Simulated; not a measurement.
# What other settings do to the phonons of BaMg2AsP (built on the sites of a database entry of BaMg2P2)

Wanted: the effect of changed and faulty phonon settings on BaMg2AsP (built on the sites of a database entry of BaMg2P2).

Calculated with an electronic-structure code; DFT PBEsol, scalar-relativistic, plane waves, PAW.

The structure was built from a prototype and need not be the compound's stable phase.

**1. The structure**

The structure is trigonal, space group P3m1 (No. 156). Conventional cell: a = 4.403 Å, b = 4.403 Å, c = 7.576 Å, α = 90.00°, β = 90.00°, γ = 120.00°. Nearest to Ba lie 3 P at 3.26 Å and 3 As at 3.28 Å. Nearest to Mg lie 3 P at 2.65 Å and 1 As at 2.71 Å. Mg has 1 P at 2.63 Å and 3 As at 2.67 Å nearest. Nearest to As lie 4 Mg at 2.67 to 2.71 Å and 3 Ba at 3.28 Å. Nearest to P lie 4 Mg at 2.63 to 2.65 Å and 3 Ba at 3.26 Å. Farther neighbours are not listed.

As a file:

```cif
data_structure
_symmetry_space_group_name_H-M 'P3m1'
_symmetry_Int_Tables_number 156
_cell_length_a 4.4030
_cell_length_b 4.4030
_cell_length_c 7.5758
_cell_angle_alpha 90.000
_cell_angle_beta 90.000
_cell_angle_gamma 120.000
_cell_volume 127.19
loop_
_atom_site_label
_atom_site_type_symbol
_atom_site_symmetry_multiplicity
_atom_site_Wyckoff_symbol
_atom_site_fract_x
_atom_site_fract_y
_atom_site_fract_z
_atom_site_occupancy
Ba1 Ba 1 a 0.00000 0.00000 0.00450 1
Mg1 Mg 1 c 0.66667 0.33333 0.37234 1
Mg2 Mg 1 b 0.33333 0.66667 0.62006 1
As1 As 1 c 0.66667 0.33333 0.72990 1
P1 P 1 b 0.33333 0.66667 0.27321 1
```

**2. Zone-centre response**

The cell comes from relaxations at this level that are not shown. The zone centre comes first: it holds the modes that light can see, as far as symmetry allows. The response to a homogeneous field gives the Born charges and the dielectric tensor.

File input.yaml:

```yaml
crystal:
  lattice:
    - [4.4029916831, -2.8862e-06, 0.0]
    - [-2.201493342, 3.8131040933, 0.0]
    - [0.0, 0.0, 7.5757839801]
  atoms:
    - { symbol: Ba, position: [0.0, 0.0, 0.0045039313] }
    - { symbol: Mg, position: [0.6666666667, 0.3333333333, 0.3723359928] }
    - { symbol: Mg, position: [0.3333333333, 0.6666666667, 0.620056038] }
    - { symbol: As, position: [0.6666666667, 0.3333333333, 0.7298987038] }
    - { symbol: P, position: [0.3333333333, 0.6666666667, 0.2732053341] }
kpoints:
  mp_grid: { grid: [6, 6, 4] }
hamiltonian:
  xc: pbesol
scf:
  occupations: { method: fixed }
output:
  eigenvalues: true
phonons:
  method: dfpt
  dielectric: true
  rigid_motions: translations
```

The run is started by

```bash
> dft run input.yaml --threads 8 --pin off --max-ram 14336MiB --backend cpu --events-out ev --progress --plain --runs-dir out
```

Numbers of over 12 decimals in the logs are rounded to 6 here.

The log of the run:

```text
Engine: dft, x86_64-unknown-linux-gnu
Pseudopotentials: kind: paw
Pseudopotential: Ba, paw, valence charge 10, recommended cutoff 420 eV (normal), Ba.paw
Pseudopotential: Mg, paw, valence charge 10, recommended cutoff 420 eV (normal), Mg.paw
Pseudopotential: As, paw, valence charge 15, recommended cutoff 420 eV (normal), As.paw
Pseudopotential: P, paw, valence charge 5, recommended cutoff 420 eV (normal), P.paw
Functional definition: PBEsol
  exchange = pbesol_x
  correlation = pbesol_c
Crystal: 5 atoms, lattice volume = 127.190 Å³
Basis set: ecut = 420 eV, 2527 PW (Γ), exchange–correlation on 60×60×108 points (8 copies of the dense FFT grid, shifted against one another)
Bands: 30, of which v1, the nominal top of the filled ones, is band 25 counted from 1 (24 counted from 0)
Symmetry: 6 space group operations
k-points: 47 of 144 (irreducible under 2 space group operations, time reversal used)
Non-local potential: Ba, projectors of the file, l = 0: 3, l = 1: 2, l = 2: 2, l = 3: 2
Non-local potential: Mg, projectors of the file, l = 0: 3, l = 1: 2, l = 2: 1
Non-local potential: As, projectors of the file, l = 0: 2, l = 1: 2, l = 2: 3, l = 3: 1
Non-local potential: P, projectors of the file, l = 0: 2, l = 1: 2, l = 2: 2
PAW form: soft (Blöchl's): semilocal exchange-correlation on the pseudo side does not see the compensation charge
PAW frozen core: Ba, regenerated for the run's functional, and the local potential with it (the file was generated under x = pbe(κ = 0.804, μ = 0.219515), c = pbe(β = 0.066725))
PAW frozen core: Mg, regenerated for the run's functional, and the local potential with it (the file was generated under x = pbe(κ = 0.804, μ = 0.219515), c = pbe(β = 0.066725))
PAW frozen core: As, regenerated for the run's functional, and the local potential with it (the file was generated under x = pbe(κ = 0.804, μ = 0.219515), c = pbe(β = 0.066725))
PAW frozen core: P, regenerated for the run's functional, and the local potential with it (the file was generated under x = pbe(κ = 0.804, μ = 0.219515), c = pbe(β = 0.066725))
PAW one-centre angular grid: Ba, 194 points (default); XC on 64 Gauss nodes
PAW one-centre angular grid: Mg, 110 points (default); XC on 64 Gauss nodes
PAW one-centre angular grid: As, 590 points (default); XC on 64 Gauss nodes
PAW one-centre angular grid: P, 110 points (default); XC on 64 Gauss nodes
Initial density: superposition of atomic densities (neutral atoms: chi_scale 0, normalization atom), corrected by the library's trained network
Initial wavefunctions: pseudopotential atomic-orbital guess
Functional: x = pbesol(κ = 0.804, μ = 0.123457), c = pbesol(β = 0.046)
SCF iter   1: F=—  HF=-15244.548131 eV  |F-HF|=—  |Δ(HF+E_count)|=         —  Δρ=3.38e-3  dr2=3.45e-2  ethr=1.77e-3  ⟨swp⟩=5.4  Hψ=5475  notcnv=0  defer=134
preconditioner: auto → Resta (q_TF=auto, 2.335 Å⁻¹)  ε∞=3.8  [insulator: Δε(μ)=0.983 eV  Ē_g=9.278 eV  n_scr=22 (ndim 8)  ℏωp=15.4 eV  f_vac=0.011  ε∞_Penn≈3.8]
SCF iter   2: F=—  HF=-15244.537754 eV  |F-HF|=—  |Δ(HF+E_count)|=   1.04e-2  Δρ=1.52e-3  dr2=5.77e-3  ethr=6.90e-5  ⟨swp⟩=2.9  Hψ=2795  notcnv=0  defer=141
SCF iter   3: F=—  HF=-15244.536749 eV  |F-HF|=—  |Δ(HF+E_count)|=   1.00e-3  Δρ=4.80e-4  dr2=4.53e-4  ethr=1.15e-5  ⟨swp⟩=3.0  Hψ=2239  notcnv=0  defer=141
SCF iter   4: F=—  HF=-15244.536795 eV  |F-HF|=—  |Δ(HF+E_count)|=   4.63e-5  Δρ=1.61e-4  dr2=8.36e-5  ethr=9.06e-7  ⟨swp⟩=2.0  Hψ=2061  notcnv=0  defer=141
SCF iter   5: F=—  HF=-15244.536793 eV  |F-HF|=—  |Δ(HF+E_count)|=   2.43e-6  Δρ=4.95e-5  dr2=5.76e-6  ethr=1.67e-7  ⟨swp⟩=2.0  Hψ=2215  notcnv=0  defer=137
SCF iter   6: F=—  HF=-15244.536799 eV  |F-HF|=—  |Δ(HF+E_count)|=   5.79e-6  Δρ=1.81e-5  dr2=9.90e-7  ethr=1.15e-8  ⟨swp⟩=2.4  Hψ=2527  notcnv=0  defer=135
SCF iter   7: F=—  HF=-15244.536798 eV  |F-HF|=—  |Δ(HF+E_count)|=   4.84e-7  Δρ=7.29e-6  dr2=1.02e-7  ethr=1.98e-9  ⟨swp⟩=2.0  Hψ=2218  notcnv=0  defer=136
SCF iter   8: F=—  HF=-15244.536798 eV  |F-HF|=—  |Δ(HF+E_count)|=   5.98e-8  Δρ=1.58e-6  dr2=6.32e-9  ethr=2.03e-10  ⟨swp⟩=2.1  Hψ=2393  notcnv=0  defer=136
SCF iter   9: F=—  HF=-15244.536798 eV  |F-HF|=—  |Δ(HF+E_count)|=   3.65e-9  Δρ=3.06e-7  dr2=1.67e-10  ethr=1.26e-11  ⟨swp⟩=2.1  Hψ=2188  notcnv=0  defer=136
SCF iter  10: F=-15244.536798 eV  HF=-15244.536798 eV  |F-HF|=0.00e0  |Δ(HF+E_count)|=  1.00e-10  Δρ=9.12e-8  dr2=1.13e-11  ethr=1.00e-12  ⟨swp⟩=16.4  Hψ=12238  notcnv=0
SCF 1 converged in 10 iterations: F = -15244.536798 eV  dr2 = 1.13e-11
  greatest PAW one-centre occupation: 1.000 electrons in one spin orbital (limit 2), on the Mg atom at site 2 (counted from 0), in its partial waves of l = 0
DFPT response loops at Γ: preconditioner auto → Resta (q_TF=auto, 2.335 Å⁻¹)  ε∞=7.6 (no band partly filled); β = 1.00, the filter's whole step (`scf.mixing.beta` (0.50) is not read by the response loops at its default; to damp them type it under 1.00, their step now; it binds the ground state too); Broyden in place of MSR1
── the response to a field inside a basis, on 10×10×6 k-points: an SCF that follows is theirs, and a resumed run solves both again ──
Bands: 26, of which v1, the nominal top of the filled ones, is band 25 counted from 1 (24 counted from 0)
k-points: 165 of 600 (irreducible under 2 space group operations, time reversal used)
Initial density: handed on by an earlier stage of this run
Initial wavefunctions: pseudopotential atomic-orbital guess (no wavefunctions were taken with the density)
Eigensolver: Dense (165 Hₖ)
SCF iter   1: F=—  HF=-15244.526164 eV  |F-HF|=—  |Δ(HF+E_count)|=         —  Δρ=1.39e-4  dr2=3.85e-5  ethr=1.00e-1
preconditioner: auto → Resta (q_TF=auto, 2.335 Å⁻¹)  ε∞=4.9  [insulator: Δε(μ)=1.089 eV  Ē_g=7.857 eV  n_scr=22 (ndim 8)  ℏωp=15.4 eV  f_vac=0.008  ε∞_Penn≈4.9]
SCF iter   2: F=—  HF=-15244.526159 eV  |F-HF|=—  |Δ(HF+E_count)|=   4.79e-6  Δρ=7.60e-5  dr2=8.56e-6  ethr=7.71e-8
SCF iter   3: F=—  HF=-15244.526160 eV  |F-HF|=—  |Δ(HF+E_count)|=   1.31e-7  Δρ=2.31e-5  dr2=9.96e-7  ethr=1.71e-8
SCF iter   4: F=—  HF=-15244.526160 eV  |F-HF|=—  |Δ(HF+E_count)|=   1.12e-8  Δρ=7.24e-6  dr2=1.07e-7  ethr=1.99e-9
SCF iter   5: F=-15244.526160 eV  HF=-15244.526160 eV  |F-HF|=4.35e-9  |Δ(HF+E_count)|=   2.85e-8  Δρ=2.48e-6  dr2=1.23e-8  ethr=2.13e-10
SCF 1 converged in 5 iterations: F = -15244.526160 eV  dr2 = 1.23e-8
DFPT response loops at Γ: preconditioner auto → Resta (q_TF=auto, 2.335 Å⁻¹)  ε∞=7.4 (no band partly filled); β = 1.00, the filter's whole step (`scf.mixing.beta` (0.50) is not read by the response loops at its default; to damp them type it under 1.00, their step now; it binds the ground state too); Broyden in place of MSR1
WARN: field response: ε∞ stands inside a basis, on 10×10×6 points; the force constants stand on the 6×6×4 k-mesh, whose period is 9.78 times the interband length at k = (0.0000, 0.0000, 0.0000), direct gap 1.705 eV, under 14: take them and everything formed from them as unconverged, and compare with a denser kpoints.mp_grid
SCF converged after 10 iterations
Free energy (F): -15244.536798 eV
Harris-Foulkes:  -15244.536798 eV  (|F-HF|=0.00e0)
Internal energy: -15244.536798 eV  (E = F + TS)
E sigma→0 (E₀):  -15244.536798 eV
Fermi energy:    6.813378 eV
--- Per-component energies (eV) ---
  E_band       = -980.535003
  E_kinetic    = 495.452487
  E_local      = -6125.982242  (includes V_loc(G=0)·N_el)
  E_nonlocal   = -383.587656
  E_hartree    = 2626.545789
  E_xc         = -365.573448
  E_vxc        = -352.182827  (∫ρ·V_xc dr)
  E_paw        = -8050.243113  (= ΣΔE_a)
  E_vpaw       = 132.673637  (= ΣTr[D̂ρ^β])
  E_aug_tail   = 0.000006  (compensation charges beyond the density's cutoff)
  E_ewald      = -3442.430304
  E_core_change = 1.281682  (= ΣΔE_core)
  E_smearing   = -0.000000  (= −TS)
  E_closure    = 0.000000  (closes the sum)
  Σ components = -15244.536798   (vs F -15244.536798, Δ=0.00e0)
--- Band table (eV; the first three rows and the last of 47) ---
  k-point 0: bands = [... 21 lower, 5.8868, 6.7566, 6.8134, 6.8134, 8.5179, 9.1864, 9.4054, 10.1651, ... 1 higher]
  k-point 1: bands = [... 21 lower, 5.9707, 5.9707, 6.6559, 6.6559, 8.9819, 9.3898, 9.7784, 10.0204, ... 1 higher]
  k-point 2: bands = [... 21 lower, 6.1106, 6.1106, 6.4487, 6.4487, 8.9053, 9.7443, 9.9076, 9.9076, ... 1 higher]
  k-point 46: bands = [... 21 lower, 4.9585, 5.1754, 5.6899, 5.9447, 8.7898, 9.9441, 10.6151, 10.9295, ... 1 higher]
--- Phonons (Γ-DFPT): 10 representative perturbations + reference, on 47 of 144 k-points (Σ response iterations 30) ---
  k mesh reduced under 2 symmetry operations, with k and −k counted as one. Each operation leaves every solved perturbation unchanged. A smaller set is not considered because the run solves the response to a homogeneous field
  ASR residual: 1.079e-4 → 0.000e0 eV/Å²; symmetrization residual: 1.589e-4 eV/Å²
  ASR residual per site (eV/Å²): 9.65e-6 1.08e-4 3.67e-5 3.13e-5 3.49e-5
  Γ frequencies (cm⁻¹): 0.00 0.00 0.00 93.97 93.97 128.14 128.14 128.87 212.96 251.89 253.84 253.84 276.87 276.87 291.62
  ε∞ (high-frequency dielectric tensor):
        8.966690    -0.000000     0.000000
       -0.000000     8.966690    -0.000000
        0.000000    -0.000000     9.144958
  ε⁰ (static dielectric tensor: ions relaxed, cell fixed):
       15.486559    -0.000000     0.000000
       -0.000000    15.486559    -0.000000
        0.000000    -0.000000    17.987256
  ε⁰ − ε∞ (ionic part):
        6.519869    -0.000000     0.000000
       -0.000000     6.519869    -0.000000
        0.000000    -0.000000     8.842298
  softest optical mode at Γ: 93.97 cm⁻¹; the repairs (sum rule, projections) moved no ω² at Γ by more than (5.28 cm⁻¹)²
  Born effective charges Z* (e; rows j = field, columns β = displacement):
    site 0:
         2.48665   -0.00000    0.00000
        -0.00000    2.48665   -0.00000
         0.00000   -0.00000    3.20541
    site 1:
         1.79149   -0.00000    0.00000
        -0.00000    1.79149   -0.00000
         0.00000   -0.00000    1.74619
    site 2:
         1.75941   -0.00000    0.00000
        -0.00000    1.75941   -0.00000
         0.00000   -0.00000    1.61375
    site 3:
        -2.96643    0.00000   -0.00000
         0.00000   -2.96643    0.00000
        -0.00000    0.00000   -3.17053
    site 4:
        -3.07111    0.00000   -0.00000
         0.00000   -3.07111    0.00000
        -0.00000    0.00000   -3.39482
  Z* charge neutrality: 6.220e-3 e pre-enforcement
  solved inside a basis spanned on kpoints, on 10×10×6 k-points, its susceptibility summed on 14×14×8: ε∞ is read to err by 3.5e-2, Z* by 2.6e-2 e (field_mesh: kpoints solves on kpoints); Z* is corrected for what the basis lacks
  optical modes at Γ without the LO–TO term, one row a degenerate level:
      ω (cm⁻¹)  modes    IR ((D/Å)²/amu)
         93.97      2             2.7712
        128.14      2             0.2701
        128.87      1             6.2686
        212.96      1             0.1856
        251.89      1             0.2232
        253.84      2            20.1028
        276.87      2            10.3728
        291.62      1            12.0946
  optical modes at Γ + LO–TO along q̂ = [1.0000, 0.0000, 0.0000]:
      ω (cm⁻¹)  modes    IR ((D/Å)²/amu)
         93.97      1             1.3856
        102.54      1             0.5757
        128.14      1             0.1351
        128.87      1             6.2686
        128.94      1             0.0896
        212.96      1             0.1856
        251.89      1             0.2232
        253.84      1            10.0514
[...]
optical modes at Γ + LO–TO along q̂ = [0.0000, 1.0000, 0.0000]:
      ω (cm⁻¹)  modes    IR ((D/Å)²/amu)
[...]
266.95      1             0.7254
        276.87      1             5.1864
        291.62      1            12.0946
        315.08      1            15.3678
  optical modes at Γ + LO–TO along q̂ = [0.0000, 0.0000, 1.0000]:
      ω (cm⁻¹)  modes    IR ((D/Å)²/amu)
         93.97      2             2.7712
        128.14      2             0.2701
        157.62      1             3.0872
        213.63      1             0.1302
        252.34      1             0.0703
        253.84      2            20.1028
        276.87      2            10.3728
        332.73      1            15.4843
```

It took 41 s on 8 threads of Intel Xeon Platinum 8559C (Emerald Rapids), shared host; peak memory 1.9 GiB.

Numbers from this step:

```yaml
gap_on_the_k_mesh: 1.037 eV
volume_per_atom: 25.44 Å³
sum_rule_residual_before_enforcement: 1.08e-4 eV/Å²
miss_of_the_charge_sum_rule: 0.006220 e
estimated_error_of_the_dielectric_tensor: 0.03537
estimated_error_of_the_born_charges: 0.02571 e
point_group: 3m
highest_optical_mode_at_the_zone_centre_no_lo_to_term: 291.6 cm⁻¹
lowest_optical_zone_centre_mode: 93.97 cm⁻¹
mean_high_frequency_dielectric_constant: 9.026
largest_born_charge_third_of_the_trace: -3.179 e
mean_static_dielectric_constant: 16.32
top_of_the_zone_centre_spectrum_with_the_field: 332.7 cm⁻¹
```

Without the LO-TO term. Patterns of degenerate modes are one choice out of their space. Modes at Γ, with each element's share of the kinetic energy:

```csv
mode,frequency (cm⁻¹),symmetry,Ba %,Mg %,As %,P %
1,0.0,acoustic,47,17,26,11
2,0.0,acoustic,47,17,26,11
3,0.0,acoustic,47,17,26,11
4,94.0,E,49,13,36,1
5,94.0,E,49,13,36,1
6,128.1,E,3,34,19,43
7,128.1,E,3,34,19,43
8,128.9,A1,48,2,44,7
9,213.0,A1,3,20,29,49
10,251.9,A1,0,98,1,0
11,253.8,E,0,74,18,8
12,253.8,E,0,74,18,8
13,276.9,E,0,62,1,37
14,276.9,E,0,62,1,37
15,291.6,A1,2,64,1,34
```

Displacements in mode 4 (94.0 cm⁻¹), the largest set to 1:
```
Ba1  0.87  0.08  0.00
Mg2 -0.45 -0.04  0.00
Mg3 -0.97 -0.09  0.00
As4 -1.00 -0.10  0.00
P5  -0.30 -0.03  0.00
```

Displacements in mode 15 (291.6 cm⁻¹), the largest set to 1:
```
Ba1  0.00  0.00 -0.09
Mg2  0.00  0.00  0.71
Mg3  0.00  0.00  1.00
As4  0.00  0.00 -0.07
P5   0.00  0.00 -0.79
```

Before it was imposed, the acoustic sum rule was missed by 1.1e-4 eV/Å² and the charge sum rule by 0.0062 e. Small misses are needed for a sound result but don't prove that mesh and cutoff are converged. The lowest optical mode is real, 94.0 cm⁻¹.

The log warns of the k mesh: “the force constants stand on the 6×6×4 k-mesh, whose period is 9.78 times the interband length at k = (0.0000, 0.0000, 0.0000), direct gap 1.705 eV, under 14: take them and everything formed from them as unconverged”.

[end of part 1 of 2]

[Logs are printed without paths, hosts, clocks, repeated set-up lines and the standing remarks that a program may print on its own settings, such as how far it seeks lower states.]

[Hosts, paths, dates, database ids (printed as entryN), source tags and the programs' standing remarks are cut or masked in the printed files.]
